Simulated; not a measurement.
# PtSe2 on HfS2: bands of a van der Waals stack, part 4 of 4

On which sheet do the band edges of PtSe2 on HfS2 lie?

DFT, PBEsol, plane-wave PAW, default files, scalar-relativistic (the session's first sound run).

So far, gap on the path (eV): step 3 (effective bands) 0.765.

### Step 5. With spin–orbit coupling

This step: DFT, PBEsol, plane-wave PAW, default files, with spin-orbit coupling.

Spin–orbit coupling splits and shifts levels of heavy atoms, so the bands are solved again with spinors.

Contents of input.yaml:

```yaml
crystal:
  lattice:
    - [3.68183209, 0.0, 0.0]
    - [-1.840916045, 3.1885601224, 0.0]
    - [0.0, 0.0, 22.5398062442]
  atoms:
    - { symbol: Se, position: [0.6666666667, 0.3333333333, 0.6940263231] }
    - { symbol: Pt, position: [0.0, 0.0, 0.6363075047] }
    - { symbol: Se, position: [0.3333333333, 0.6666666667, 0.5788114553] }
    - { symbol: S, position: [0.3333333333, 0.6666666667, 0.4328342935] }
    - { symbol: Hf, position: [0.0, 0.0, 0.3709857127] }
    - { symbol: S, position: [0.6666666667, 0.3333333333, 0.3088498637] }
kpoints:
  mp_grid: { grid: [12, 12, 1] }
  band_path:
    path:
      - [0.3333333333333, 0.3333333333333, 0.0]
      - [0.0, 0.0, 0.0]
      - [0.5, 0.0, 0.0]
      - [0.3333333333333, 0.3333333333333, 0.0]
    npoints: 20
scf:
  occupations: { method: fermi_dirac, width: 0.02 }
  n_extra_bands: 16
hamiltonian:
  xc: pbesol
  pseudopotentials: { kind: paw_fr }
output:
  forces: true
  write_potential: true
  volumetric_format: []
  fatbands: true
efield:
  axis: 3
  dipole_correction: true
magnetization:
  noncollinear: true
  spin_orbit: true
```

Launch:

```sh
> dft run input.yaml --threads 8 --pin off --max-ram 14336MiB --backend cpu --events-out ev --progress --plain --runs-dir out
```

Numbers of over 12 decimals in the logs are rounded to 6 here.

The log of the run:

```text
[...]
non-collinear run that drives no moment, with spin-orbit: no starting moment large enough to seed its density (crystal.atoms[].spin), no starting occupations that ask for one, no magnetisation constraint and no magnetic field, so the semilocal B_xc is pinned to zero
Crystal: 6 atoms, lattice volume = 264.612 Å³
Basis set: ecut = 420 eV, 5163 PW (Γ), exchange–correlation on 50×50×320 points (8 copies of the dense FFT grid, shifted against one another)
Bands: 104, of which v1, the nominal top of the filled ones, is band 88 counted from 1 (87 counted from 0)
Symmetry: 6 space group operations + 6 with time reversal
[...]
k-points: 19 of 144 (time reversal used)
Projection manifold: j_resolved (fully-relativistic pseudo-atomic orbitals)
[...]
SCF iter   1: F=—  HF=-40660.064592 eV  |F-HF|=—  |Δ(HF+E_count)|=         —  Δρ=4.82e-2  dr2=7.79e0  dr2_m=0.00e0 (ungated)  ethr=3.10e-3  |M|=0.00e0 ∫|m|=0.00e0 μB  |m|>n=0.0e0 m-floor=0.0e0 τ_xc=0.0e0  β_m=1.00  p=-0.000 e·Å  D=-4.06e-6 V/Å  ΔV_dip=0.00 eV  dr2_dipole=1.06e-1  V_vac-E_F(+/−)=5.55/5.55 eV  ⟨swp⟩=7.1  Hψ=9227  notcnv=0  defer=54
[...]
spin=Noncollinear: LDOS preconditioning applied to the charge; magnetization (m_x, m_y, m_z) channels mix plain (no charge-response kernel on spin).
SCF iter   2: F=—  HF=-40659.030774 eV  |F-HF|=—  |Δ(HF+E_count)|=    1.03e0  Δρ=3.08e-2  dr2=2.39e0  dr2_m=0.00e0 (ungated)  ethr=3.10e-3  |M|=0.00e0 ∫|m|=0.00e0 μB  |m|>n=0.0e0 m-floor=0.0e0 τ_xc=0.0e0  β_m=0.82  p=-0.073 e·Å  D=-4.98e-2 V/Å  ΔV_dip=1.12 eV  dr2_dipole=2.06e-1  V_vac-E_F(+/−)=5.53/4.41 eV  ⟨swp⟩=3.0  Hψ=4226  notcnv=0  defer=164
[...]
SCF iter  12: F=-40658.297458 eV  HF=-40658.297458 eV  |F-HF|=1.71e-9  |Δ(HF+E_count)|=   3.41e-7  Δρ=4.75e-6  dr2=4.37e-8  dr2_m=0.00e0 (ungated)  ethr=1.14e-10  |M|=0.00e0 ∫|m|=0.00e0 μB  |m|>n=0.0e0 m-floor=0.0e0 τ_xc=0.0e0  p=0.020 e·Å  D=1.38e-2 V/Å  ΔV_dip=-0.31 eV  dr2_dipole=1.22e-8  V_vac-E_F(+/−)=5.13/5.44 eV  ⟨swp⟩=18.8  Hψ=17350  notcnv=0
SCF 1 converged in 12 iterations: F = -40658.297458 eV  dr2 = 4.37e-8
[...]
SCF converged after 12 iterations
Magnetization: |M| = 0.0000 μB,  M = (+0.0000, +0.0000, +0.0000) μB
Absolute magnetization: 0.0000 μB (∫|m|)
  site 0: m = (+0.0000, +0.0000, +0.0000) μB, |m| = 0.0000 μB  (R = 1.03 Å)
  site 1: m = (+0.0000, +0.0000, +0.0000) μB, |m| = 0.0000 μB  (R = 1.03 Å)
  site 2: m = (+0.0000, +0.0000, +0.0000) μB, |m| = 0.0000 μB  (R = 1.03 Å)
  site 3: m = (+0.0000, +0.0000, +0.0000) μB, |m| = 0.0000 μB  (R = 1.05 Å)
  site 4: m = (+0.0000, +0.0000, +0.0000) μB, |m| = 0.0000 μB  (R = 1.05 Å)
  site 5: m = (+0.0000, +0.0000, +0.0000) μB, |m| = 0.0000 μB  (R = 1.05 Å)
Free energy (F): -40658.297458 eV
[...]
Internal energy: -40658.297458 eV  (E = F + TS)
E sigma→0 (E₀):  -40658.297458 eV
Fermi energy:    2.704891 eV
Dipole field:    D = 0.013898 V/Å  (p = 0.020324 e·Å, saw-weighted, corrected)
Work function:   Φ+ = 5.1238 eV   Φ− = 5.4371 eV
[...]
--- Forces (eV/Å), atoms counted from 1 ---
  atom   1  Se    -0.00000000    -0.00000000     0.09810030
  atom   2  Pt     0.00000000     0.00000000     0.06955555
  atom   3  Se    -0.00000000     0.00000000     0.01200396
  atom   4  S      0.00000000     0.00000000    -0.02996647
  atom   5  Hf     0.00000000     0.00000000    -0.08935954
  atom   6  S      0.00000000    -0.00000000    -0.06032803
  max |Σ_I F_I| component: 5.77e-6 eV/Å
--- Band table (eV; the first three rows and the last of 19) ---
  k-point 0: bands = [... 84 lower, 2.0345, 2.0345, 2.3197, 2.3197, 3.6178, 3.6178, 3.6553, 3.6553, ... 12 higher]
  k-point 1: bands = [... 84 lower, 1.9950, 2.1467, 2.3134, 2.3206, 3.6806, 3.6896, 3.8879, 3.8894, ... 12 higher]
  k-point 2: bands = [... 84 lower, 2.0574, 2.1670, 2.3125, 2.3128, 3.5716, 3.5784, 3.8187, 3.8278, ... 12 higher]
  k-point 18: bands = [... 84 lower, 1.0607, 1.2209, 1.2292, 1.3132, 3.9209, 3.9398, 3.9656, 3.9673, ... 12 higher]
```

Elapsed: 1.7 min, on 8 threads of Arm Neoverse V2, shared host; peak memory 4.1 GiB.

This step gave:

* free energy: -40658.2975 eV
* Fermi energy: 2.705 eV
* gap on the k-mesh: 0.7127 eV
* gap on the path: 0.6864 eV
* least direct gap on the path: 1.140 eV
* valence top on path: 0.0263 eV
* ionisation potential, upper face: 5.468 eV
* upper vacuum level less the lowest empty level (Kohn–Sham affinity): 4.781 eV
* ionisation potential, lower face: 5.778 eV

Electronic bands along the path, in eV, zero at the valence-band maximum; v1 is the highest filled band, c1 the lowest empty one:

| point | v4 | v3 | v2 | v1 | c1 | c2 | c3 | c4 |
| --- | --- | --- | --- | --- | --- | --- | --- | --- |
| K | -1.28 | -1.11 | -1.11 | -1.02 | 1.58 | 1.60 | 1.63 | 1.63 |
| halfway | -0.91 | -0.71 | -0.15 | -0.07 | 1.50 | 1.52 | 1.67 | 1.67 |
| Γ | -0.30 | -0.30 | -0.02 | -0.02 | 1.28 | 1.28 | 1.32 | 1.32 |
| halfway | -0.59 | -0.51 | -0.20 | -0.18 | 0.99 | 1.00 | 1.31 | 1.33 |
| M | -1.80 | -1.80 | -1.36 | -1.36 | 0.71 | 0.71 | 2.35 | 2.35 |
| halfway | -1.42 | -1.32 | -1.13 | -1.06 | 1.43 | 1.44 | 1.76 | 1.77 |
| K | -1.28 | -1.11 | -1.11 | -1.02 | 1.58 | 1.60 | 1.63 | 1.63 |

Of the projections kept (upper, lower, not projected), the largest for each band there; the rest of the weight can lie on other orbitals:

| point | v4 | v3 | v2 | v1 | c1 | c2 | c3 | c4 |
| --- | --- | --- | --- | --- | --- | --- | --- | --- |
| K | upper 0.99 | upper 0.98 | upper 0.87 | upper 0.92 | upper 0.93 | upper 0.94 | upper 0.92 | upper 0.92 |
| Γ | upper 0.87 | upper 0.87 | upper 0.98 | upper 0.98 | lower 0.97 | lower 0.97 | lower 0.97 | lower 0.97 |
| M | lower 0.79 | lower 0.79 | upper 0.59 | upper 0.59 | lower 0.95 | lower 0.95 | upper 0.95 | upper 0.95 |
| K | upper 0.99 | upper 0.98 | upper 0.87 | upper 0.92 | upper 0.93 | upper 0.94 | upper 0.92 | upper 0.92 |

Side by side:

| quantity | this run | base run | difference |
| --- | --- | --- | --- |
| ionisation potential, upper face (eV) | 5.4679 | 5.5664 | -0.0985 |
| upper vacuum level less the lowest empty level (Kohn–Sham affinity) (eV) | 4.7812 | 4.8009 | -0.0197 |
| gap on the path (eV) | 0.6864 | 0.76550 | -0.0791 |
| gap on the k-mesh (eV) | 0.71273 | 0.79455 | -0.0818 |

One result that differs is the gap on the path, 0.686 eV against 0.765 eV.

### Step 6. Outcome

| Item | Value |
| --- | --- |
| least gap of the main run, on its meshes and path | 0.77 eV |
| ionisation potential, upper and lower face | 5.57 and 5.86 eV |
| strongest listed peak within 13 eV of the zero, at 1486.7 eV | 12.4 eV binding, mostly Hf 4f |
| strongest listed peak within 13 eV of the zero, at 21.2 eV | 2.4 eV binding, mostly Pt 5d |
| Pt 5d centre of the filled part | -3.74 eV (8.7 states an atom) |

What this shows: PtSe2 on HfS2 has a gap of 0.77 eV without spin–orbit coupling and 0.69 eV with it. At 21.2 eV the valence spectrum has its highest listed peaks within 10.4 eV at 0.3 eV (Se 4p), 1.2 eV (Se 4p), 2.4 eV (Pt 5d), 3.9 eV (mixed, Se 4p leading) and 5.2 eV (Se 4p). At 1486.7 eV the valence spectrum has its highest listed peaks within 13 eV at 2.4 eV (Pt 5d), 3.9 eV (Pt 5d), 5.2 eV (Pt 5d) and 12.4 eV (Hf 4f). The shell named is the one with most of the intensity, cross sections included, not always the one with most states there. In the main run, from 1486.7 eV towards hard X-rays the Se 4s share grows by 10 points, as its cross section falls more slowly with photon energy than those of the shells it gains on. With unfolded onto the lower sheet's zone, the ionisation potential stays within 0.02 eV. With spin-orbit coupling on, the ionisation potential moves from 5.57 to 5.47 eV. Where the k-mesh misses a band edge that the path finds, ionisation potential and affinity are moved to the path's edges (steps: unfold, unfolding onto the lower sheet and soc). Semilocal functionals put filled localised shells such as Hf 4f too near the top of the filled states. Semilocal Kohn–Sham gaps are too small. Each sheet is strained by 1.13 % to share the cell, which shifts its band edges from those of the free sheet.

[Logs are printed without paths, hosts, clocks, repeated set-up lines and the standing remarks that a program may print on its own settings, such as how far it seeks lower states.]

[Hosts, paths, dates, database ids (printed as entryN), source tags and the programs' standing remarks are cut or masked in the printed files.]

[Maps of the electrostatic potential energy from the program leave out the sawtooth potential of an applied field or a dipole correction, so their vacuum need not be flat; work functions include it.]
